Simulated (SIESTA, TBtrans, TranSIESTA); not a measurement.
# Transport through Pb(111) with the stacking steps - + + -, part 4 of 5

A study of how the conductance of Pb(111) with the stacking steps - + + - changes with the level of theory. The current runs along the third cell vector; the first and last atoms are layers of the leads.

SIESTA 5.4.2, TranSIESTA 5.4.2 and TBtrans 5.4.2; PBE, numerical atomic orbitals (DZP), PseudoDojo norm-conserving files converted to PSML; other levels are named step by step (the session's first sound run).

So far, transmission at the Fermi level: step 4 (transmission at zero bias, case PBE, DZP) 1.06; step 6 (T(E) at 0 V, case basis TZP, energy shift 0.002 Ry) 1.04; step 8 (transmission at zero bias, case basis SZ) 1.10; step 10 (T(E) at 0 V, case periodic cell) 1.05; step 12 (T(E) at 0 V, case basis SZP) 1.07.

**14. The electrode run with other settings**

This step: PBE0 asked for; the program keeps three quarters of PBE exchange and adds no exact exchange, numerical atomic orbitals (DZP), PseudoDojo norm-conserving files converted to PSML; periodic bulk run (SIESTA 5.4.2).

System of this step: principal layer of the lead. The cell holds 3 atoms: 3 Pb. Its edges and angles: a = 3.557 Å, b = 3.557 Å, c = 8.712 Å, α = 90.0°, β = 90.0°, γ = 60.0°. The structure's axis is c.

ELEC.fdf reads:

```
SystemLabel ELEC
NumberOfAtoms 3
NumberOfSpecies 1
%block ChemicalSpeciesLabel
  1 82 Pb
%endblock ChemicalSpeciesLabel
LatticeConstant 1.0 Ang
%block LatticeVectors
  3.556747 0.000000 0.000000
  1.778374 3.080233 0.000000
  0.000000 0.000000 8.712216
%endblock LatticeVectors
AtomicCoordinatesFormat Ang
%block AtomicCoordinatesAndAtomicSpecies
  0.000000 0.000000 1.452036 1
  1.778374 1.026744 4.356108 1
  3.556747 2.053489 7.260180 1
%endblock AtomicCoordinatesAndAtomicSpecies
XC.Functional GGA
XC.Authors PBE0
PAO.BasisSize DZP
PAO.EnergyShift 0.01 Ry
PAO.SplitNorm 0.15
Mesh.Cutoff 250 Ry
ElectronicTemperature 300 K
Spin non-polarized
MaxSCFIterations 50
SCF.MustConverge true
SCF.DM.Tolerance 0.0001
SCF.H.Tolerance 0.001 eV
SCF.Mixer.Method Pulay
SCF.Mixer.Weight 0.05
SCF.Mixer.History 10
WriteMullikenPop 1
%block kgrid.MonkhorstPack
  8 0 0 0.0
  0 8 0 0.0
  0 0 12 0.0
%endblock kgrid.MonkhorstPack
Diag.ParallelOverK true
TS.HS.Save true
TS.DE.Save true
```

Launch:

```console
$ OMP_NUM_THREADS=1 mpirun -n 4 siesta ELEC.fdf > dzp.v0.lead.out
```

Log:

```text
[set-up: chosen lines alone; mixer, timer, moment and ruler lines and repeats of a warning are left out throughout]
                           *  WELCOME TO SIESTA  *
reinit: Reading from file ELEC.fdf
reinit: System Label: ELEC
Semicore shell(s) with 10 electrons included in the valence for Pb
%block PAO.Basis                 # Define Basis set
# WARNING: This information might be incomplete!
Pb                    4                    # Species label, number of l-shells
 n=6   0   2                         # n, l, Nzeta
   5.458      3.944
   1.000      1.000
 n=6   1   2                         # n, l, Nzeta
   7.641      5.652
   1.000      1.000
 n=5   2   1                         # n, l, Nzeta
   3.677
   1.000
 n=6   2   1                         # n, l, Nzeta
   7.641
   1.000
%endblock PAO.Basis
siesta: System type = bulk
initatomlists: Number of atoms, orbitals, and projectors:      3    54    54
redata: Spin configuration                          = none
redata: Mesh Cutoff                                 =   250.0000 Ry
redata: Max. number of SCF Iter                     =       50
Total number of electrons:    42.000000
siesta: k-grid: Number of k-points = 424
Attempting to read DM from file... Failed...
InitMesh: MESH = 30 x 30 x 90 = 81000
InitMesh: Mesh cutoff (required, used) =   250.000   262.167 Ry
[...]
iscf     Eharris(eV)        E_KS(eV)     FreeEng(eV)     dDmax    Ef(eV) dHmax(eV)
   scf:    1    -5362.829538    -5361.039251    -5361.041824  0.727584 -0.654980  5.235961
   scf:    2    -5361.783367    -5361.414558    -5361.417128  0.052869 -0.687239  4.801889
   scf:    3    -5364.521473    -5363.265861    -5363.269252  0.470787 -1.019791  0.253114
   scf:    4    -5363.241405    -5363.258543    -5363.261943  0.053651 -1.064768  0.393465
   scf:    5    -5363.278383    -5363.269879    -5363.273286  0.029305 -1.048496  0.053906
   scf:    6    -5363.269936    -5363.269907    -5363.273315  0.000320 -1.048293  0.050195
   scf:    7    -5363.270225    -5363.270097    -5363.273504  0.004317 -1.045896  0.000018
mix: Pulay -- inversion failed, > SVD [rank/size] 3 / 6
   scf:    8    -5363.270097    -5363.270097    -5363.273504  0.000026 -1.045881  0.000268
SCF Convergence by DM+H criterion
max |DM_out - DM_in|         :     0.0000259751
max |H_out - H_in|      (eV) :     0.0002680280
SCF cycle converged after 8 iterations
[...]
siesta: E_KS(eV) =            -5363.2701
[...]
Max    0.000001    constrained
[...]
siesta: Final energy (eV):
siesta:  Band Struct. =    -540.196296
siesta:       Kinetic =    2745.890780
siesta:       Hartree =    1013.095821
siesta:         Edftu =       0.000000
siesta:       Eso     =       0.000000
siesta:    Ext. field =       0.000000
siesta:         Exch. =   -1135.822233
siesta:         Corr. =    -104.153725
siesta:     Bulk bias =       0.000000
siesta:   Exch.-corr. =   -1239.975959
siesta:  Ion-electron =   -4610.307105
siesta:       Ion-ion =   -3271.973634
siesta:       Ekinion =       0.000000
siesta: D3 dispersion =       0.000000
siesta:         Total =   -5363.270097
siesta:         Fermi =      -1.045881
[...]
WARNING: BASIS_ENTHALPY and BASIS_HARRIS_ENTHALPY files are deprecated. They will be removed in future releases.
[...]
Mulliken Atomic Populations:
Atom #   charge [q] valence [e]  Species
     1    -0.000000   14.000000  Pb
     2     0.000000   14.000000  Pb
     3     0.000000   14.000000  Pb
--------------------
 Total    -0.000000
[...]
Job completed
Job completed
```

Elapsed: 9.8 s, on 4 MPI ranks of Arm Neoverse N1, shared host; peak memory 0.66 GiB.

The run finished. A setting was moved off its sound value on purpose, so it serves as a test and not as the result.

The fault put into the input: a hybrid functional that the program lacks (xc = "PBE0").

The program accepts the name PBE0 as a GGA: it keeps three quarters of PBE's exchange and adds no exact exchange, so the exchange is simply too weak. A semilocal functional has to be chosen.

**15. The junction at zero bias, case PBE0 asked for**

This step: PBE0 asked for; the program keeps three quarters of PBE exchange and adds no exact exchange, numerical atomic orbitals (DZP), PseudoDojo norm-conserving files converted to PSML; open system by non-equilibrium Green functions (TranSIESTA 5.4.2).

System of this step: Pb(111) with the stacking steps - + + -. The cell holds 16 atoms: 16 Pb. Cell: a = 3.557 Å, b = 3.557 Å, c = 46.465 Å, α = 90.0°, β = 90.0°, γ = 60.0°. Regions: left electrode layer, 3 atoms (3 Pb); scattering region, 10 atoms (10 Pb); right electrode layer, 3 atoms (3 Pb). The structure's axis is c.

Changed here: PBE0 asked for. The pseudopotentials stay those of the first functional, a mismatch that the program tolerates. The electrode was run again at this level first.

DEV.fdf reads:

```
SystemLabel DEV
NumberOfAtoms 16
NumberOfSpecies 1
%block ChemicalSpeciesLabel
  1 82 Pb
%endblock ChemicalSpeciesLabel
LatticeConstant 1.0 Ang
%block LatticeVectors
  3.556747 0.000000 0.000000
  1.778374 3.080233 0.000000
  0.000000 0.000000 46.465150
%endblock LatticeVectors
AtomicCoordinatesFormat Ang
%block AtomicCoordinatesAndAtomicSpecies
  0.000000 0.000000 1.452036 1
  1.778374 1.026744 4.356108 1
  3.556747 2.053489 7.260180 1
  0.000000 0.000000 10.164251 1
  1.778374 1.026744 13.068323 1
  3.556747 2.053489 15.972395 1
  1.778374 1.026744 18.876467 1
  3.556747 2.053489 21.780539 1
  0.000000 0.000000 24.684611 1
  3.556747 2.053489 27.588683 1
  0.000000 0.000000 30.492754 1
  1.778374 1.026744 33.396826 1
  3.556747 2.053489 36.300898 1
  0.000000 0.000000 39.204970 1
  1.778374 1.026744 42.109042 1
  3.556747 2.053489 45.013114 1
%endblock AtomicCoordinatesAndAtomicSpecies
XC.Functional GGA
XC.Authors PBE0
PAO.BasisSize DZP
PAO.EnergyShift 0.01 Ry
PAO.SplitNorm 0.15
Mesh.Cutoff 250 Ry
ElectronicTemperature 300 K
Spin non-polarized
MaxSCFIterations 50
SCF.MustConverge true
SCF.DM.Tolerance 0.002
SCF.H.Tolerance 0.03 eV
TS.SCF.DM.Tolerance 0.0001
TS.SCF.H.Tolerance 2.205e-04 Ry
SCF.Mixer.Method Pulay
SCF.Mixer.Weight 0.05
SCF.Mixer.History 10
WriteMullikenPop 1
%block kgrid.MonkhorstPack
  8 0 0 0.0
  0 8 0 0.0
  0 0 2 0.0
%endblock kgrid.MonkhorstPack
%block TS.Elecs
  Left
  Right
%endblock TS.Elecs
%block TS.Elec.Left
  HS ELEC.TSHS
  DM-init bulk
  chemical-potential Left
  semi-inf-direction -A3
  electrode-position 1
  bulk true
  Eta 0.0001 eV
  Out-of-core true
  tbt.Out-of-core false
%endblock TS.Elec.Left
%block TS.Elec.Right
  HS ELEC.TSHS
  DM-init bulk
  chemical-potential Right
  semi-inf-direction +A3
  electrode-position end -1
  bulk true
  Eta 0.0001 eV
  Out-of-core true
  tbt.Out-of-core false
%endblock TS.Elec.Right
%block TS.ChemPots
  Left
  Right
%endblock TS.ChemPots
%block TS.ChemPot.Left
  mu V/2
  contour.eq
    begin
      C-Left
      T-Left
    end
%endblock TS.ChemPot.Left
%block TS.Contour.C-Left
  part circle
  from -40.0 eV + V/2 to -10 kT + V/2
  points 25
  method g-legendre
%endblock TS.Contour.C-Left
%block TS.Contour.T-Left
  part tail
  from prev to inf
  points 10
  method g-fermi
%endblock TS.Contour.T-Left
%block TS.ChemPot.Right
  mu -V/2
  contour.eq
    begin
      C-Right
      T-Right
    end
%endblock TS.ChemPot.Right
%block TS.Contour.C-Right
  part circle
  from -40.0 eV - V/2 to -10 kT - V/2
  points 25
  method g-legendre
%endblock TS.Contour.C-Right
%block TS.Contour.T-Right
  part tail
  from prev to inf
  points 10
  method g-fermi
%endblock TS.Contour.T-Right
TS.Elecs.Neglect.Principal true
TS.Contours.Eq.Pole 2.5 eV
%block TS.Contours.nEq
  neq
%endblock TS.Contours.nEq
%block TS.Contour.nEq.neq
  part line
  from -|V|/2 - 5 kT to |V|/2 + 5 kT
  delta 0.02 eV
  method mid-rule
%endblock TS.Contour.nEq.neq
Diag.ParallelOverK true
SaveElectrostaticPotential true
DM.UseSaveDM true
SolutionMethod transiesta
TS.Voltage 0 eV
TS.SCF.dQ.Converge false
TS.Contours.nEq.Eta 0.005 eV
```

Launch:

```console
$ OMP_NUM_THREADS=1 mpirun -n 4 siesta DEV.fdf > dzp.v0.scf0.out
```

Log:

```text
[set-up: chosen lines alone; mixer, timer, moment and ruler lines and repeats of a warning are left out throughout]
                           *  WELCOME TO SIESTA  *
reinit: Reading from file DEV.fdf
reinit: System Label: DEV
Semicore shell(s) with 10 electrons included in the valence for Pb
# WARNING: This information might be incomplete!
siesta: System type = bulk
initatomlists: Number of atoms, orbitals, and projectors:     16   288   288
redata: Spin configuration                          = none
redata: Mesh Cutoff                                 =   250.0000 Ry
redata: Max. number of SCF Iter                     =       50
Total number of electrons:   224.000000
siesta: k-grid: Number of k-points = 77
Electrode: Left has very few k-points in the semi-infinite direction, at least 20 is recommended.
ts: Voltage                                         =    0.0000 Volts
ts: Electronic temperature                          =  300.000000 K
ts: Solution method                                 =    BTD
ts:           >> Electrodes <<
ts: >> Left
ts:   Semi-infinite direction for electrode         = negative wrt. E3
ts:   Chemical shift                                =    0.000000 eV
ts:   Electronic temperature                        =  300.000000 K
ts:   Bulk H, S in electrode region                 =    T
ts: >> Right
ts:   Semi-infinite direction for electrode         = positive wrt. E3
ts:   Chemical shift                                =    0.000000 eV
ts:   Electronic temperature                        =  300.000000 K
ts:   Bulk H, S in electrode region                 =    T
ts:            >> Residual contour <<
ts:    Number of poles                              =   16
ts:          >> Equilibrium contour <<
 Left principal cell is perfect!
 Right principal cell is perfect!
Attempting to read DM, EDM from TSDE file... Failed...
Attempting to read DM from file... Failed...
transiesta: Initialization run using siesta
InitMesh: MESH = 30 x 30 x 450 = 405000
InitMesh: Mesh cutoff (required, used) =   250.000   259.222 Ry
[...]
iscf     Eharris(eV)        E_KS(eV)     FreeEng(eV)     dDmax    Ef(eV) dHmax(eV)
   scf:    1   -28601.035299   -28591.907550   -28591.929081  0.738267 -0.627777  6.420004
   scf:    2   -28575.352012   -28587.757860   -28587.778230  0.093025 -0.566129 49.847965
   scf:    3   -28596.089851   -28592.831653   -28592.851834  0.015312 -0.648013 26.087905
   scf:    4   -28606.477763   -28600.599980   -28600.618774  0.224338 -1.100065  5.596400
   scf:    5   -28606.171450   -28603.923367   -28603.941305  0.258257 -1.716598  1.155087
   scf:    6   -28603.945326   -28603.943082   -28603.961105  0.017310 -1.746560  0.341384
   scf:    7   -28603.942132   -28603.943816   -28603.961819  0.002978 -1.745243  0.241794
   scf:    8   -28603.944126   -28603.944165   -28603.962168  0.000430 -1.746385  0.124325
   scf:    9   -28603.941390   -28603.943582   -28603.961605  0.003513 -1.751418  0.298946
   scf:   10   -28603.944248   -28603.944501   -28603.962496  0.003516 -1.750054  0.065395
   scf:   11   -28603.944635   -28603.944574   -28603.962566  0.000197 -1.751038  0.035459
   scf:   12   -28603.944661   -28603.944639   -28603.962624  0.000464 -1.753696  0.036332
   scf:   13   -28603.944684   -28603.944668   -28603.962642  0.000517 -1.759000  0.073444
   scf:   14   -28603.944707   -28603.944696   -28603.962667  0.000412 -1.759115  0.007762
SCF Convergence by DM+H criterion
max |DM_out - DM_in|         :     0.0004119854
max |H_out - H_in|      (eV) :     0.0077623730
SCF cycle converged after 14 iterations
[...]
*  WELCOME TO TRANSIESTA  *
[...]
transiesta: Initializing bulk DM in electrodes.
[...]
transiesta: Charge distribution, target =    224.00000
Total charge                  [Q]  :    223.99675
Device                        [D]  :    139.58097
Left                          [E1] :    41.57688
Left                 / device [C1] :     0.42135
Right                         [E2] :    41.57688
Right                / device [C2] :     0.41755
Other                         [O]  :      0.42312
Excess charge                [dQ]  : -3.25369E-03
ts-q:         D        E1        C1        E2        C2         dQ
ts-q:   139.695    41.577     0.553    41.577     0.523  0.349E+00
[...]
iscf     Eharris(eV)        E_KS(eV)     FreeEng(eV)     dDmax    Ef(eV) dHmax(eV)
ts-scf:    1   -31810.239557   -31808.390805   -31808.390805  0.068453 -1.759115  5.095124
ts-q:   142.400    41.577    -6.914    41.577    -0.209 -0.515E+01
ts-scf:    2   -29636.252778   -30969.354891   -30969.354891  3.206178 -1.759115239.604341
ts-q:   141.024    41.577     0.284    41.577    -4.558 -0.367E+01
ts-scf:    3   -30196.755808   -31352.884104   -31352.884104  3.320178 -1.759115175.999742
ts-q:   139.558    41.577    -0.231    41.577    -0.261 -0.136E+01
ts-scf:    4   -31840.324765   -31779.972419   -31779.972419  1.922032 -1.759115 39.669258
ts-q:   139.537    41.577     0.345    41.577     0.382 -0.159E+00
[... further lines left out ...]
ts-q:   139.580    41.577     0.424    41.577     0.418 -0.165E-02
ts-scf:   10   -31806.651026   -31806.587676   -31806.587676  0.002441 -1.759115  0.140140
ts-q:   139.581    41.577     0.424    41.577     0.421  0.270E-02
ts-scf:   11   -31806.648944   -31806.617002   -31806.617002  0.001154 -1.759115  0.080624
ts-q:   139.581    41.577     0.423    41.577     0.420  0.109E-02
ts-scf:   12   -31806.590468   -31806.604305   -31806.604305  0.000349 -1.759115  0.089496
ts-q:   139.582    41.577     0.423    41.577     0.421  0.308E-02
ts-scf:   13   -31806.624153   -31806.613573   -31806.613573  0.000378 -1.759115  0.147653
ts-q:   139.582    41.577     0.424    41.577     0.420  0.253E-02
ts-scf:   14   -31806.613614   -31806.613909   -31806.613909  0.000669 -1.759115  0.016629
ts-q:   139.582    41.577     0.424    41.577     0.420  0.288E-02
ts-scf:   15   -31806.619199   -31806.616431   -31806.616431  0.000289 -1.759115  0.007618
ts-q:   139.582    41.577     0.424    41.577     0.420  0.300E-02
ts-scf:   16   -31806.619563   -31806.617956   -31806.617956  0.000073 -1.759115  0.011845
ts-q:   139.582    41.577     0.424    41.577     0.420  0.312E-02
ts-scf:   17   -31806.622789   -31806.620331   -31806.620331  0.000063 -1.759115  0.008941
ts-q:   139.582    41.577     0.424    41.577     0.420  0.310E-02
ts-scf:   18   -31806.621038   -31806.620691   -31806.620691  0.000024 -1.759115  0.006042
ts-q:   139.582    41.577     0.424    41.577     0.420  0.313E-02
ts-scf:   19   -31806.621360   -31806.621015   -31806.621015  0.000013 -1.759115  0.004833
ts-q:   139.582    41.577     0.424    41.577     0.420  0.308E-02
ts-scf:   20   -31806.619926   -31806.620487   -31806.620487  0.000020 -1.759115  0.003278
ts-q:   139.582    41.577     0.424    41.577     0.420  0.307E-02
ts-scf:   21   -31806.619740   -31806.620119   -31806.620119  0.000016 -1.759115  0.002288
SCF Convergence by DM+H criterion
max |DM_out - DM_in|         :     0.0000155565
max |H_out - H_in|      (eV) :     0.0022883928
     Q(TS) - Q(dev)          :     0.0030650647
SCF cycle converged after 21 iterations
[...]
siesta: E_KS(eV) =           -28603.9823
[...]
Max    0.156750    constrained
[...]
Max    0.156750    constrained
[...]
transiesta: Charge distribution, target =    224.00000
Total charge                  [Q]  :    224.00307
Device                        [D]  :    139.58162
Left                          [E1] :    41.57688
Left                 / device [C1] :     0.42434
Right                         [E2] :    41.57688
Right                / device [C2] :     0.42023
Other                         [O]  :      0.42312
Excess charge                [dQ]  :  3.06506E-03
[...]
siesta: Final energy (eV):
siesta:  Band Struct. =   -3040.395873
siesta:       Kinetic =   14645.577089
siesta:       Hartree =    5243.907709
siesta:         Edftu =       0.000000
siesta:       Eso     =       0.000000
siesta:    Ext. field =       0.000000
siesta:         Exch. =   -6057.788043
siesta:         Corr. =    -555.501793
siesta:     Bulk bias =       0.000000
siesta:   Exch.-corr. =   -6613.289836
siesta:  Ion-electron =  -24429.854670
siesta:       Ion-ion =  -17450.322604
siesta:       Ekinion =       0.000000
siesta: D3 dispersion =       0.000000
siesta:         Total =  -28603.982311
ts:         E-dN  =       0.000000
ts:     Band Stru =   -1901.202216
ts:       Kinetic =    9156.712324
ts:      Ion-elec =  -22143.627712
ts:         Total =  -31806.620119
siesta:         Fermi =      -1.759115
siesta: Atomic forces (eV/Ang):
siesta:      1    0.000000    0.000000    0.000001
siesta:      2   -0.000000    0.000001   -0.006501
siesta:      3   -0.000002   -0.000002   -0.080350
siesta:      4   -0.000000   -0.000000    0.030384
siesta:      5   -0.000001   -0.000000   -0.094033
siesta:      6    0.000002    0.000000   -0.087416
siesta:      7   -0.000001    0.000000    0.156750
siesta:      8    0.000001   -0.000001   -0.000672
siesta:      9    0.000000    0.000001   -0.156663
siesta:     10   -0.000001   -0.000001    0.086787
siesta:     11    0.000001    0.000001    0.094677
siesta:     12   -0.000001    0.000000   -0.046796
siesta:     13    0.000000   -0.000000    0.021453
siesta:     14    0.000003    0.000002    0.072026
siesta:     15   -0.000001    0.000001    0.009911
siesta:     16    0.000001   -0.000001    0.000221
siesta: ----------------------------------------
siesta:    Tot    0.000001    0.000000   -0.000221
[...]
WARNING: BASIS_ENTHALPY and BASIS_HARRIS_ENTHALPY files are deprecated. They will be removed in future releases.
[...]
Mulliken Atomic Populations:
Atom #   charge [q] valence [e]  Species
     1    -0.000000   14.000000  Pb
     2    -0.000065   14.000065  Pb
     3    -0.000545   14.000545  Pb
     4    -0.000884   14.000884  Pb
     5    -0.004679   14.004679  Pb
     6     0.005418   13.994582  Pb
     7     0.003910   13.996090  Pb
     8    -0.009112   14.009112  Pb
     9     0.003902   13.996098  Pb
    10     0.005377   13.994623  Pb
    11    -0.004700   14.004700  Pb
    12    -0.001088   14.001088  Pb
    13    -0.002045   14.002045  Pb
    14     0.001480   13.998520  Pb
    15    -0.000033   14.000033  Pb
    16     0.000000   14.000000  Pb
--------------------
 Total    -0.003065
[...]
Job completed
Job completed
```

It took 2.8 min on 4 MPI ranks; peak memory 0.96 GiB.

The run finished; it serves as a test, and its numbers are not taken as the result.

The two runs compared:

```
                            quantity  this run  sound run  difference
excess charge of the open region (e)   0.00307   1.540e-4     0.00292
```

(Continued in part 5 of 5.)

[Logs are printed without paths, hosts, clocks, repeated set-up lines and the standing remarks that a program may print on its own settings, such as how far it seeks lower states.]

[Hosts, paths, dates, database ids (printed as entryN), source tags and the programs' standing remarks are cut or masked in the printed files.]

[The hand estimate by Mott's formula is printed only where it lies within 25 % of the full integral.]
